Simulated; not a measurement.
# Tc of TaZnAu in the AlB2 type from its phonons, part 3 of 3

What Tc do the phonons of TaZnAu in the AlB2 type give, and how does it depend on μ*? The cell shown first is a relaxed one, from steps not shown here.

DFT PBE, scalar-relativistic, plane waves, PAW; PAW set soft_1.

So far, log mean phonon energy ħω_log (meV): step 2 (coupling and resistivity: q 3×3×2, k 6×6×8, scattering …) 9.78; step 3 (scattering mesh 12×12×20) 9.59.

The structure was built from a prototype and need not be the compound's stable phase.

### 4. Electron–phonon run: q 3×3×3, k 9×9×9, scattering 12×12×16

The next rung changes the q mesh, which sets the reach of the force constants and couplings; the k mesh of the density and its response; the scattering mesh, which samples the Fermi surface; the phonon self-energy between the q points, now taken in.

input.yaml

```yaml
crystal:
  lattice:
    - [4.4583861708, 0.0, 0.0]
    - [-2.2291930854, 3.8610756838, 0.0]
    - [0.0, 0.0, 2.8893041196]
  atoms:
    - { symbol: Ta, position: [0.0, 0.0, 0.0] }
    - { symbol: Zn, position: [0.3333333333, 0.6666666667, 0.5] }
    - { symbol: Au, position: [0.6666666667, 0.3333333333, 0.5] }
kpoints:
  mp_grid: { grid: [9, 9, 9] }
hamiltonian:
  xc: pbe
  pseudopotentials: { kind: paw, paw: { folder: soft_1 } }
scf:
  occupations: { method: methfessel_paxton, width: 0.2 }
output:
  eigenvalues: true
phonons:
  method: dfpt
  qmesh: [3, 3, 3]
  temperatures: { t_max: 1000, t_step: 50 }
  qpath:
    path:
      - [[0.0, 0.0, 0.0], [0.5, 0.0, 0.0], [0.33333333, 0.33333333, 0.0], [0.0, 0.0, 0.0], [0.0, 0.0, 0.5], [0.5, 0.0, 0.5], [0.33333333, 0.33333333, 0.5], [0.0, 0.0, 0.5]]
      - [[0.5, 0.0, 0.5], [0.5, 0.0, 0.0]]
      - [[0.33333333, 0.33333333, 0.5], [0.33333333, 0.33333333, 0.0]]
    npoints: 10
  electrical_resistivity:
    mesh: [12, 12, 16]
    temperatures: [20.0, 50.0, 77.0, 100.0, 150.0, 200.0, 300.0, 400.0, 600.0, 800.0]
  superconductivity: { mesh: [12, 12, 16] }
```

Launch:

```bash
$ dft run input.yaml --threads 4 --pin off --max-ram 12288MiB --backend cpu --events-out ev --progress --plain --runs-dir out
```

Numbers of over 12 decimals in the logs are rounded to 6 here.

What it wrote:

```text
[...]
Crystal: 3 atoms, lattice volume = 49.737 Å³
Basis set: ecut = 420 eV, 987 PW (Γ), exchange–correlation on 60×60×40 points (8 copies of the dense FFT grid, shifted against one another)
Bands: 27, of which v1, the nominal top of the filled ones, is band 22 counted from 1 (21 counted from 0)
Symmetry: 12 space group operations
k-points: 60 of 729 (time reversal used)
[...]
SCF iter   1: F=—  HF=-26416.992639 eV  |F-HF|=—  |Δ(HF+E_count)|=         —  Δρ=3.42e-1  dr2=1.25e2  ethr=3.10e-3  ⟨swp⟩=5.0  Hψ=6601  notcnv=0
[...]
SCF iter  13: F=-26403.476235 eV  HF=-26403.476235 eV  |F-HF|=1.09e-11  |Δ(HF+E_count)|=  2.91e-11  S|Δr|=    0.00e0  Δρ=6.13e-8  dr2=7.02e-13  ethr=1.00e-12  ⟨swp⟩=7.5  Hψ=7755  notcnv=0
SCF 1 converged in 13 iterations: F = -26403.476235 eV  dr2 = 7.02e-13
[...]
SCF iter   7: F=-26403.476235 eV  HF=-26403.476235 eV  |F-HF|=1.09e-11  |Δ(HF+E_count)|=  3.64e-12  S|Δr|=    0.00e0  Δρ=9.58e-8  dr2=8.43e-12  ethr=1.00e-12  ⟨swp⟩=1.6  Hψ=1947  notcnv=0
SCF 2 converged in 7 iterations: F = -26403.476235 eV  dr2 = 8.43e-12
[...]
SCF iter   1: F=—  HF=-26416.992639 eV  |F-HF|=—  |Δ(HF+E_count)|=         —  Δρ=3.42e-1  dr2=1.25e2  ethr=3.10e-3  ⟨swp⟩=5.0  Hψ=6601  notcnv=0
[...]
SCF iter  13: F=-26403.476235 eV  HF=-26403.476235 eV  |F-HF|=7.28e-12  |Δ(HF+E_count)|=  2.91e-11  S|Δr|=    0.00e0  Δρ=6.13e-8  dr2=7.00e-13  ethr=1.00e-12  ⟨swp⟩=3.0  Hψ=4010  notcnv=0
SCF 3 converged in 13 iterations: F = -26403.476235 eV  dr2 = 7.00e-13
[...]
SCF converged after 13 iterations
[...]
Free energy (F): -26403.476235 eV
[...]
Internal energy: -26403.469752 eV  (E = F + TS)
E sigma→0 (E₀):  -26403.474614 eV
Entropy (-TS):   -0.006483 eV (-2.161 meV/atom)
Fermi energy:    17.599393 eV
[...]
--- Band table (eV; the first three rows and the last of 60) ---
  k-point 0: bands = [... 18 lower, 13.4494, 15.4996, 15.4996, 15.6458, 20.0441, 20.6086, 20.6086, 22.4121, ... 1 higher]
  k-point 1: bands = [... 18 lower, 13.1301, 15.9333, 15.9333, 16.0857, 19.8539, 19.8539, 20.1587, 23.2939, ... 1 higher]
  k-point 2: bands = [... 18 lower, 12.5747, 16.8418, 16.8418, 17.1728, 18.8622, 18.8622, 20.5141, 21.7101, ... 1 higher]
  k-point 59: bands = [... 18 lower, 13.7255, 15.4538, 16.3272, 16.9398, 17.4910, 19.8271, 20.4550, 21.3000, ... 1 higher]
[...]
ASR residual: 2.051e-5 → 0.000e0 eV/Å²; symmetrization residual: 4.406e-7 eV/Å²
  ASR residual per site (eV/Å²): 1.03e-5 2.05e-5 1.29e-5
  Γ frequencies (cm⁻¹): 0.00 0.00 0.00 64.57 100.62 128.45 128.45 218.80 218.80
--- Phonons (arbitrary-q DFPT): 6 irreducible q on the 3×3×3 mesh ---
[...]
interpolated dispersion: 93 rows × 9 modes
[...]
--- Electrical resistivity: potentials and phonons of a 3×3×3 supercell ---
[...]
at the Fermi level of each mesh (of a tensor a third of its trace):
[...]
12×12×16                     1.2257              4.8660    0.8395    0.8429          10.686
          6×6×8                     0.8904              3.7614    0.5691    0.6165          10.774
          3×3×4                     0.8085              4.4266    0.4482    0.4960          11.553
  resistivity on the deck's mesh, µΩ·cm:
[...]
20.00     4.4794e-1              no     6.3188e-1     6.3188e-1     8.0056e-2       7.5167e-1         4.5175e-1
     50.00      7.9473e0              no      1.1059e1      1.1059e1      1.7247e0        9.0431e0          7.8416e0
     77.00      1.7056e1              no      2.3657e1      2.3657e1      3.8538e0        1.8118e1          1.6802e1
    100.00      2.4549e1              no      3.4013e1      3.4013e1      5.6191e0        2.5635e1          2.4181e1
    150.00      3.9851e1              no      5.5140e1      5.5140e1      9.2723e0        4.1212e1          3.9257e1
    200.00      5.4276e1              no      7.5012e1      7.5012e1      1.2802e1        5.6074e1          5.3467e1
    300.00      8.1390e1              no      1.1222e2      1.1222e2      1.9720e1        8.4446e1          8.0162e1
    400.00      1.0656e2              no      1.4658e2      1.4658e2      2.6532e1        1.1145e2          1.0491e2
    600.00      1.5206e2              no      2.0810e2      2.0810e2      3.9989e1        1.6195e2          1.4958e2
    800.00      1.9305e2              no      2.6281e2      2.6281e2      5.3534e1        2.0814e2          1.8984e2
[...]
vibrations of 27 cells: unjudged by the run; compare a larger repeat
[...]
at the force constants' own smearing the fine mesh and the k-points of their solves give squared frequencies that differ by 17.2 % of the larger at the most, at (0.3333, 0.3333, 0)
--- Superconductivity: potentials and phonons of a 3×3×3 supercell ---
           mesh         λ    ħω_log (meV)  μ* declared at (meV)
       12×12×16    0.8395          10.686               11.844
          6×6×8    0.5691          10.774               11.938
          3×3×4    0.4482          11.553               12.775
  λ by the species' shares of the modes' patterns: Ta 0.3204, Zn 0.2300, Au 0.2890
[...]
0.08      7.192         7.558         7.325         7.278         7.637         7.549          7.552
      0.10      6.393         6.689         6.386         6.349         6.708         6.637          6.639
      0.12      5.620         5.859         5.503         5.472         5.833         5.775          5.777
      0.13      5.245         5.459         5.084         5.054         5.416         5.364          5.366
      0.14      4.879         5.070         4.680         4.652         5.015         4.968          4.970
      0.16      4.176         4.327         3.921         3.894         4.259         4.218          4.222
      0.20      2.900         2.991         2.611         2.580         2.944         2.909          2.918
[...]
vibrations of 27 cells: unjudged by the run; compare a larger repeat
[...]
```

Run time: 11 min. Hardware: 4 threads of Intel Xeon Platinum 8488C (Sapphire Rapids), shared host; peak memory 7.2 GiB.

This step gave:

```yaml
zero_point_energy: 0.06737 eV/cell
highest_frequency_solved_or_plainly_interpolated: 226.7 cm⁻¹
debye_temperature_second_moment: 246 K
resistivity_at_300_k: 81.39 μΩ cm, mean of the axes
coupling_constant_lambda: 0.8395
density_of_states_at_the_fermi_level: 1.226 states/eV a spin and cell
log_mean_phonon_energy_omega_log: 10.69 meV
transport_coupling_constant_lambda_tr: 0.804, 0.804, 0.9208 (xx, yy, zz)
drude_plasma_energy: 2.79, 2.79, 7.447 eV (xx, yy, zz)
resistivity_times_mean_free_path: 25.77, 25.77, 4.268 × 10⁻¹⁶ Ω m² (xx, yy, zz)
second_moment_phonon_energy_omega: 11.84 meV
```

Transition temperatures:

```
  μ*  McMillan Tc (K)  Allen–Dynes Tc (K)  isotropic Fermi-surface Tc (K)  isotropic full bandwidth Tc (K)  anisotropic Fermi-surface Tc (K)  anisotropic full bandwidth Tc (K)  anisotropic narrow window Tc (K)
0.08             7.19                7.56                            7.33                             7.28                              7.64                               7.55                              7.55
 0.1             6.39                6.69                            6.39                             6.35                              6.71                               6.64                              6.64
0.12             5.62                5.86                             5.5                             5.47                              5.83                               5.78                              5.78
0.13             5.25                5.46                            5.08                             5.05                              5.42                               5.36                              5.37
0.14             4.88                5.07                            4.68                             4.65                              5.01                               4.97                              4.97
0.16             4.18                4.33                            3.92                             3.89                              4.26                               4.22                              4.22
 0.2              2.9                2.99                            2.61                             2.58                              2.94                               2.91                              2.92
```

The Eliashberg function α²F has structure finer than the step of the table below, so its rows give means over 0.5 meV, whole bins alone (the curve runs from 0.11 to 28.1 meV). Peaks (meV: height): α²F 8.26: 0.738, 10.25: 0.576, 12.23: 0.639, 13.99: 0.554, 16.64: 0.470, 25.67: 0.162; α²F tr 8.26: 0.820, 10.25: 0.590, 13.99: 0.463, 16.42: 0.403, 25.67: 0.176.

Table of Eliashberg function α²F by phonon energy; means over each step:

```
phonon energy (meV)      α²F   α²F tr
                1.0   3.3e-5   3.0e-5
                1.5   2.9e-4   1.6e-4
                2.0   9.2e-4   6.1e-4
                2.5  0.00217  0.00186
                3.0  0.00474  0.00466
                3.5  0.00817  0.00831
                4.0   0.0126   0.0129
                4.5   0.0181   0.0187
                5.0   0.0251   0.0265
                5.5   0.0351   0.0377
                6.0   0.0495   0.0536
                6.5   0.0736   0.0812
                7.0    0.134    0.164
                7.5    0.281    0.364
                8.0    0.489    0.575
                8.5    0.563    0.630
                9.0    0.414    0.451
                9.5    0.445    0.430
               10.0    0.498    0.501
               10.5    0.545    0.549
               11.0    0.484    0.453
               11.5    0.536    0.466
               12.0    0.540    0.440
               12.5    0.495    0.451
               13.0    0.430    0.418
               13.5    0.243    0.266
               14.0    0.468    0.415
               14.5    0.487    0.428
               15.0    0.385    0.375
               15.5    0.252    0.267
               16.0    0.253    0.254
               16.5    0.437    0.360
               17.0    0.287    0.212
               17.5   0.0759   0.0619
               18.0   0.0322   0.0303
               18.5  0.00658  0.00657
               19.0   1.4e-4   1.5e-4
               19.5        0        0
               20.0        0        0
               20.5        0        0
               21.0        0        0
               21.5        0        0
               22.0        0        0
               22.5        0        0
               23.0        0        0
               23.5        0        0
               24.0        0        0
               24.5   7.2e-4   4.5e-4
               25.0   0.0192   0.0126
               25.5   0.0910   0.0863
               26.0    0.112    0.118
               26.5   0.0631   0.0693
               27.0   0.0528   0.0585
               27.5   0.0606   0.0755
```

The Eliashberg function α²F has structure finer than the step of the table below, so its rows give means over 1 meV, whole bins alone (the curve runs from 0.11 to 28.1 meV). Peaks (meV: height): α²F 8.3: 0.738, 10.2: 0.576, 12.2: 0.639, 14.0: 0.554; Ta 8.3: 0.247, 12.2: 0.292, 14.0: 0.460, 16.4: 0.223; Zn 8.3: 0.189, 10.2: 0.315, 25.7: 0.146; Au 8.3: 0.302, 9.6: 0.220, 12.9: 0.157, 16.9: 0.228.

Table of Eliashberg function α²F by phonon energy; means over each step:

```
phonon energy (meV)      α²F       Ta       Zn       Au
                  1   6.4e-5   2.1e-5   3.4e-6   2.1e-5
                  2   9.9e-4   4.0e-4   1.3e-4   4.6e-4
                  3  0.00482  0.00195   6.4e-4  0.00220
                  4   0.0127  0.00516  0.00164  0.00591
                  5   0.0255   0.0104  0.00290   0.0122
                  6   0.0504   0.0204  0.00469   0.0253
                  7    0.149   0.0530   0.0116   0.0841
                  8    0.483    0.151    0.108    0.224
                  9    0.441   0.0863    0.156    0.199
                 10    0.501    0.104    0.243    0.155
                 11    0.504    0.136    0.245    0.123
                 12    0.538    0.233    0.173    0.132
                 13    0.394    0.203   0.0769    0.114
                 14    0.417    0.327   0.0323   0.0573
                 15    0.380    0.260   0.0234   0.0968
                 16    0.287    0.155   0.0221    0.110
                 17    0.282    0.124   0.0185    0.139
                 18   0.0332   0.0200  0.00321  0.00999
                 19   8.1e-4   7.9e-4   1.2e-5   1.2e-5
                 20        0        0        0        0
                 21        0        0        0        0
                 22        0        0        0        0
                 23        0        0        0        0
                 24        0        0        0        0
                 25   0.0250   5.6e-4   0.0235   9.6e-4
                 26    0.104  0.00375   0.0910  0.00928
                 27   0.0555  0.00101   0.0445   0.0100
```

Anisotropic full-bandwidth solution, weighted at the Fermi level. Gaps:

```
 mu*  T (K)  mean gap (meV)  5 % (meV)  95 % (meV)  mean Z
 0.1   1.66            1.04        0.7        1.22     1.8
 0.1   3.32           0.995      0.665        1.17    1.81
 0.1   4.98           0.809      0.535       0.956    1.81
 0.1   5.97            0.55      0.361       0.651    1.82
0.13   1.34           0.822      0.525       0.983    1.81
0.13   2.68           0.786      0.498       0.941    1.81
0.13   4.02           0.637      0.398       0.766    1.81
0.13   4.83           0.432      0.267       0.521    1.82
0.16   1.05           0.633      0.378       0.772    1.81
0.16   2.11           0.604      0.357       0.738    1.81
0.16   3.16           0.488      0.284       0.599    1.82
0.16    3.8            0.33       0.19       0.407    1.82
```

The dTc/da2F by phonon energy:

```
phonon energy (meV)  dTc/da2F (K/meV)
                  1                 -
                  2              3.51
                  3              3.92
                  4              3.94
                  5              3.79
                  6              3.59
                  7              3.39
                  8              3.19
                  9              3.00
                 10              2.81
                 11              2.66
                 12              2.51
                 13              2.38
                 14              2.25
                 15              2.14
                 16              2.03
                 17              1.94
                 18              1.84
                 19              1.76
                 20              1.68
                 21              1.60
                 22              1.54
                 23              1.48
                 24              1.42
                 25              1.36
                 26              1.32
                 27              1.26
                 28              1.21
```

The share of the Fermi-level states by lambda of a state:

```
lambda of a state  share of the Fermi-level states
            0.516                           0.0017
            0.542                           0.0272
            0.569                           0.0304
            0.596                           0.0031
            0.622                           0.0024
            0.649                           0.0019
            0.676                           0.0104
            0.702                            0.071
            0.729                           0.0348
            0.756                           0.0712
            0.782                           0.0911
            0.809                            0.101
            0.836                           0.0829
            0.863                           0.0675
            0.889                           0.0385
            0.916                            0.124
            0.943                           0.0161
            0.969                           0.0667
            0.996                           0.0611
            1.020                           0.0948
            1.050                           0.0014
            1.080                                0
            1.100                                0
            1.130                           1.0e-4
```

### 5. Results

* meshes: q 3×3×3, k 9×9×9, scattering 12×12×16
* coupling constant λ: 0.840
* log mean phonon energy ħω_log: 10.7 meV
* Allen–Dynes Tc at μ* = 0.1: 6.69 K
* Allen–Dynes Tc at μ* = 0.13: 5.46 K
* anisotropic Eliashberg Tc at μ* = 0.1: 6.64 K
* anisotropic Eliashberg Tc at μ* = 0.13: 5.36 K

**Reading.** In the last run (PBE, q 3×3×3, k 9×9×9, scattering 12×12×16), with λ = 0.84 and ħω_log = 10.7 meV, Tc at μ* = 0.13 is 5.2 K by McMillan's formula, 5.5 K by Allen and Dynes's and 5.4 K by the anisotropic Eliashberg equations. Raising μ* from 0.10 to 0.16 lowers the Allen–Dynes value from 6.7 to 4.3 K. The mean gap at a quarter of Tc gives 2Δ/k_B Tc = 3.56, against 3.53 in weak-coupling theory. The gap spreads from 0.53 to 0.98 meV over nine tenths of the Fermi surface. By the run's own test λ is not converged in the fine mesh: it moves by 32 % between the two finest, and by up to 48 % in the other runs. The run's transport test calls it not converged in the mesh; ρ(300 K) moves by 31 % in the component that moves most. Over the runs, λ takes the values 0.913, 1.03 and 0.840, in the order shown. No spin–orbit coupling, which matters for Au and Ta. The structure is a hand-built model. The compound is a prototype filled by a generator; whether it can be made, and whether it orders so, was not tested. μ* is a typed number, phonons are harmonic, and spin fluctuations are left out; at μ* = 0.13 McMillan's formula turns 1 % in λ into about 2.2 % in Tc.

[Logs are printed without paths, hosts, clocks, repeated set-up lines and the standing remarks that a program may print on its own settings, such as how far it seeks lower states.]

[Hosts, paths, dates, database ids (printed as entryN), source tags and the programs' standing remarks are cut or masked in the printed files.]
